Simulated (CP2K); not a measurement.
# NEXAFS of 2-cyanothiophene from linear-response TDDFT

Aim: the absorption lines of gas-phase 2-cyanothiophene (S L₂,₃ edge), atom by atom, and how they depend on functional, basis and the core-level correction.

Program: CP2K 2026.2. Level of theory: linear-response TDDFT with core-valence separation, all-electron GAPW. Results are calculated unless marked as measured.

Report form: the programs' logs are mostly left out.

## 1. The structure

Bond lengths: N1–C2 1.161 Å, C2–C3 1.428 Å, C3–C4 1.381 Å, C4–C5 1.427 Å, C5–C6 1.377 Å, C3–S7 1.711 Å, C6–S7 1.711 Å, C4–H8 1.084 Å, C5–H9 1.084 Å, C6–H10 1.082 Å. Angles: N1–C2–C3 179.1°, C2–C3–C4 125.1°, C2–C3–S7 123.2°, C4–C3–S7 111.7°, C3–C4–C5 112.3°, C3–C4–H8 123.6°, C5–C4–H8 124.1°, C4–C5–C6 111.9°, C4–C5–H9 124.7°, C6–C5–H9 123.4°, C5–C6–S7 112.0°, C5–C6–H10 127.8°, S7–C6–H10 120.2°, C3–S7–C6 92.1°.

## 2. Relaxing the start structure

The start structure is a rough guess, built from the bonding pattern.

run.inp reads:

```
&GLOBAL
  PROJECT mol
  RUN_TYPE GEO_OPT
  PRINT_LEVEL LOW
  PREFERRED_DIAG_LIBRARY SCALAPACK
&END GLOBAL
&MOTION
  &GEO_OPT
    OPTIMIZER BFGS
    MAX_ITER 60
    MAX_FORCE 6.0E-4
    MAX_DR 6.0E-3
    RMS_DR 3.0E-3
  &END GEO_OPT
&END MOTION
&FORCE_EVAL
  &DFT
    BASIS_SET_FILE_NAME BASIS_MOLOPT_UZH
    POTENTIAL_FILE_NAME POTENTIAL_UZH
    CHARGE 0
    &MGRID
      CUTOFF 320
      REL_CUTOFF 40
    &END MGRID
    &SCF
      EPS_SCF 1.0E-6
      MAX_SCF 60
    &END SCF
    &XC
      &XC_FUNCTIONAL PBE
      &END XC_FUNCTIONAL
    &END XC
  &END DFT
  &SUBSYS
    &CELL
      ABC 13 13 13
      PERIODIC XYZ
    &END CELL
    &TOPOLOGY
      &CENTER_COORDINATES
      &END CENTER_COORDINATES
    &END TOPOLOGY
    &COORD
      N     3.384800   -0.670600    0.592500
      C     2.278100   -0.358600    0.433600
      C     0.912000    0.005300    0.229300
      C    -0.054000   -0.814700   -0.318700
      C    -1.326600   -0.173900   -0.395900
      C    -1.286000    1.111900    0.096000
      S     0.277400    1.538600    0.645700
      H     0.137700   -1.829000   -0.651000
      H    -2.225000   -0.632900   -0.791800
      H    -2.098200    1.823800    0.160300
    &END COORD
    &KIND N
      BASIS_SET TZV2P-MOLOPT-PBE-GTH-q5
      POTENTIAL GTH-PBE-q5
    &END KIND
    &KIND C
      BASIS_SET TZV2P-MOLOPT-PBE-GTH-q4
      POTENTIAL GTH-PBE-q4
    &END KIND
    &KIND S
      BASIS_SET TZV2P-MOLOPT-PBE-GTH-q6
      POTENTIAL GTH-PBE-q6
    &END KIND
    &KIND H
      BASIS_SET TZV2P-MOLOPT-PBE-GTH-q1
      POTENTIAL GTH-PBE-q1
    &END KIND
  &END SUBSYS
&END FORCE_EVAL
```

Launch:

```console
> OMP_NUM_THREADS=2 cp2k.psmp -i run.inp -o run.out
```

Run time: 4.1 min. Hardware: 2 threads of Arm Neoverse V2, shared host; peak memory 1.2 GiB.

The optimisation converged. Bond lengths (Å): N1–C2 1.169, C2–C3 1.412, C3–C4 1.388, C3–S7 1.736, C4–C5 1.415, C5–C6 1.380, C6–S7 1.711, C–H 1.086.

## 3. S L₂,₃ edge, PBEh(45%), aug-cc-pVDZ

One atom of each bonding pattern is excited: S7 (bonded to 2 C).

run.inp reads:

```
&GLOBAL
  PROJECT mol
  RUN_TYPE ENERGY
  PRINT_LEVEL LOW
  PREFERRED_DIAG_LIBRARY SCALAPACK
&END GLOBAL
&FORCE_EVAL
  &DFT
    BASIS_SET_FILE_NAME EMSL_BASIS_SETS
    POTENTIAL_FILE_NAME POTENTIAL
    AUTO_BASIS RI_XAS MEDIUM
    CHARGE 0
    &MGRID
      CUTOFF 300
      REL_CUTOFF 50
      NGRIDS 5
    &END MGRID
    &QS
      METHOD GAPW
    &END QS
    &POISSON
      PERIODIC NONE
      PSOLVER WAVELET
    &END POISSON
    &SCF
      SCF_GUESS ATOMIC
      EPS_SCF 1.0E-07
      MAX_SCF 60
    &END SCF
    &RELATIVISTIC
      METHOD ZORA
      ZORA_TYPE MP
      TRANSFORMATION ATOM
    &END RELATIVISTIC
    &XC
      &XC_FUNCTIONAL
        &HYB_GGA_XC_PBEH
          _BETA 0.45
        &END HYB_GGA_XC_PBEH
      &END XC_FUNCTIONAL
      &HF
        FRACTION 0.45
        &MEMORY
          MAX_MEMORY 4800
        &END MEMORY
      &END HF
    &END XC
    &XAS_TDP
      &DONOR_STATES
        DEFINE_EXCITED BY_INDEX
        ATOM_LIST 7
        STATE_TYPES 2p
        N_SEARCH 11
        LOCALIZE
      &END DONOR_STATES
      TAMM_DANCOFF T
      N_EXCITED 16
      EXCITATIONS RCS_SINGLET
      EXCITATIONS RCS_TRIPLET
      SOC
      GRID S 150 200
      &KERNEL
        RI_REGION 3
        &XC_FUNCTIONAL
          &HYB_GGA_XC_PBEH
            _BETA 0.45
          &END HYB_GGA_XC_PBEH
        &END XC_FUNCTIONAL
        &EXACT_EXCHANGE
          FRACTION 0.45
        &END EXACT_EXCHANGE
      &END KERNEL
    &END XAS_TDP
    &LOCALIZE
    &END LOCALIZE
  &END DFT
  &SUBSYS
    &CELL
      ABC 14 14 14
      PERIODIC NONE
    &END CELL
    &TOPOLOGY
      &CENTER_COORDINATES
      &END CENTER_COORDINATES
    &END TOPOLOGY
    &COORD
      N     3.399874   -0.629993    0.578947
      C     2.278426   -0.348120    0.407988
      C     0.920522   -0.018264    0.204704
      C    -0.071877   -0.824402   -0.336432
      C    -1.328398   -0.176297   -0.383502
      C    -1.279660    1.107838    0.119334
      S     0.289970    1.536348    0.649315
      H     0.118733   -1.838921   -0.677163
      H    -2.237084   -0.633292   -0.767891
      H    -2.090505    1.825103    0.204700
    &END COORD
    &KIND N
      BASIS_SET aug-cc-pVDZ
      POTENTIAL ALL
    &END KIND
    &KIND C
      BASIS_SET aug-cc-pVDZ
      POTENTIAL ALL
    &END KIND
    &KIND S
      BASIS_SET aug-cc-pVDZ
      POTENTIAL ALL
    &END KIND
    &KIND H
      BASIS_SET aug-cc-pVDZ
      POTENTIAL ALL
    &END KIND
  &END SUBSYS
&END FORCE_EVAL
```

Run time: 88 s. Hardware: 2 threads; peak memory 2.3 GiB.

192 basis functions. The leading line of an atom is its first one with 35 % of the strongest within 2.5 eV of its lowest line over the strength cut. The first lines with a strength over 0.0003, states within 0.01 eV together:

| atom | energy (eV) | states | strength, one atom |
| --- | --- | --- | --- |
| S7 (bonded to 2 C) | 164.46 | 1 | 0.0021 |
|  | 164.77 | 1 | 0.0016 |
|  | 165.53 | 2 | 0.0018 |
|  | 165.89 | 1 | 0.0043 |
|  | 166.19 | 1 | 0.0010 |
|  | 166.34 | 1 | 0.0066 |
|  | 166.35 | 1 | 0.0009 |

Broadened with Gaussians of full width 0.5 eV, alike atoms added (oscillator strength per eV; rows of zeros left out):

| E (eV) | sum |
| --- | --- |
| 164.00 | 0.001 |
| 164.25 | 0.004 |
| 164.50 | 0.006 |
| 164.75 | 0.005 |
| 165.00 | 0.002 |
| 165.25 | 0.002 |
| 165.50 | 0.005 |
| 165.75 | 0.009 |
| 166.00 | 0.013 |
| 166.25 | 0.017 |
| 166.50 | 0.013 |
| 166.75 | 0.003 |
| 167.00 | 0.004 |
| 167.25 | 0.015 |
| 167.50 | 0.017 |
| 167.75 | 0.006 |
| 168.00 | 0.004 |
| 168.25 | 0.008 |
| 168.50 | 0.008 |
| 168.75 | 0.004 |
| 169.00 | 0.004 |
| 169.25 | 0.004 |
| 169.50 | 0.004 |
| 169.75 | 0.007 |
| 170.00 | 0.007 |
| 170.25 | 0.005 |
| 170.50 | 0.005 |
| 170.75 | 0.006 |
| 171.00 | 0.005 |

## 4. GW2X correction, S L₂,₃ edge

Changed: GW2X switched on. The orbitals of the earlier run with this functional and basis are copied in, so most of the SCF is skipped.

run.inp: that of step 3 with these lines changed.

```diff
@@ -25,3 +25,3 @@
     &SCF
-      SCF_GUESS ATOMIC
+      SCF_GUESS RESTART
       EPS_SCF 1.0E-07
@@ -72,2 +72,4 @@
       &END KERNEL
+      &GW2X
+      &END GW2X
     &END XAS_TDP
```

It took 28 s on 2 threads; peak memory 2.4 GiB; 47 s of CPU time.

The closing ENERGY line (-644.727 Ha) differs from the SCF total energy (-646.570 Ha); it is printed after the GW2X step and isn't used here.

The lowest line over the strength cut lies at 167.35 eV, against 164.46 eV (PBEh(45%), aug-cc-pVDZ).

Core ionisation energies at this level: S7 171.93/172.02/173.07 eV; the 2p½ level lies 1.09 eV above the 2p3/2 pair.

## 5. Another basis, S L₂,₃ edge

Changed: basis from aug-cc-pVDZ to pc-1.

run.inp: that of step 3 with these lines changed.

```diff
@@ -98,3 +98,3 @@
     &KIND N
-      BASIS_SET aug-cc-pVDZ
+      BASIS_SET pc-1
       POTENTIAL ALL
@@ -102,3 +102,3 @@
     &KIND C
-      BASIS_SET aug-cc-pVDZ
+      BASIS_SET pc-1
       POTENTIAL ALL
@@ -106,3 +106,3 @@
     &KIND S
-      BASIS_SET aug-cc-pVDZ
+      BASIS_SET pc-1
       POTENTIAL ALL
@@ -110,3 +110,3 @@
     &KIND H
-      BASIS_SET aug-cc-pVDZ
+      BASIS_SET pc-1
       POTENTIAL ALL
```

The job ended after 48 s (2 threads; peak memory 1.5 GiB; 74 s of CPU time).

The lowest line over the strength cut lies at 163.78 eV, against 164.46 eV (PBEh(45%), aug-cc-pVDZ).

| atom | energy (eV) | states | strength, one atom |
| --- | --- | --- | --- |
| S7 (bonded to 2 C) | 163.78 | 1 | 0.0026 |
|  | 164.12 | 1 | 0.0019 |
|  | 164.88 | 1 | 0.0022 |
|  | 165.28 | 1 | 0.0060 |

## 6. A changed run, S L₂,₃ edge

In this try the input is made faulty on purpose, to show what that does.

run.inp: that of step 3 with these lines changed.

```diff
@@ -98,3 +98,3 @@
     &KIND N
-      BASIS_SET aug-cc-pVDZ
+      BASIS_SET 3-21G*
       POTENTIAL ALL
@@ -102,3 +102,3 @@
     &KIND C
-      BASIS_SET aug-cc-pVDZ
+      BASIS_SET 3-21G*
       POTENTIAL ALL
@@ -106,3 +106,3 @@
     &KIND S
-      BASIS_SET aug-cc-pVDZ
+      BASIS_SET 3-21G*
       POTENTIAL ALL
@@ -110,3 +110,3 @@
     &KIND H
-      BASIS_SET aug-cc-pVDZ
+      BASIS_SET 3-21G*
       POTENTIAL ALL
```

It took 41 s on 2 threads; peak memory 1.5 GiB.

The input has a fault: the basis is far too small. The lowest line over the strength cut lies at 162.30 eV, against 164.46 eV (PBEh(45%), aug-cc-pVDZ).

| atom | energy (eV) | states | strength, one atom |
| --- | --- | --- | --- |
| S7 (bonded to 2 C) | 162.30 | 2 | 0.0007 |
|  | 162.39 | 1 | 0.0004 |
|  | 162.42 | 1 | 0.0025 |
|  | 162.76 | 1 | 0.0020 |

## 7. The S L₂,₃ edge level by level

| level | exact exchange (%) | S7 (eV) |
| --- | --- | --- |
| PBEh(45%) | 45 | 164.6 |
| PBEh(45%) + GW2X | 45 | 167.5 |

First maxima of the broadened partial spectra.

## 8. Summary of results

| Quantity | Value |
| --- | --- |
| S L₂,₃ edge, leading lines, PBEh(45%) + GW2X | S7 168.75 eV |

**Reading.** Not shown: BHandHLYP at the S L₂,₃ edge, which gave a spurious low root or one that runs against the share of exact exchange. Lines are vertical, at one geometry, with no vibrational structure. GW2X ionisation energies and lines can be off by 1 to 2 eV either way, and a good line position may hide errors that cancel. Rydberg lines, and the discretised continuum above threshold, depend on the basis and the box.

[Logs are printed without paths, hosts, clocks, repeated set-up lines and the standing remarks that a program may print on its own settings, such as how far it seeks lower states.]

[Hosts, paths, dates, database ids (printed as entryN), source tags and the programs' standing remarks are cut or masked in the printed files.]
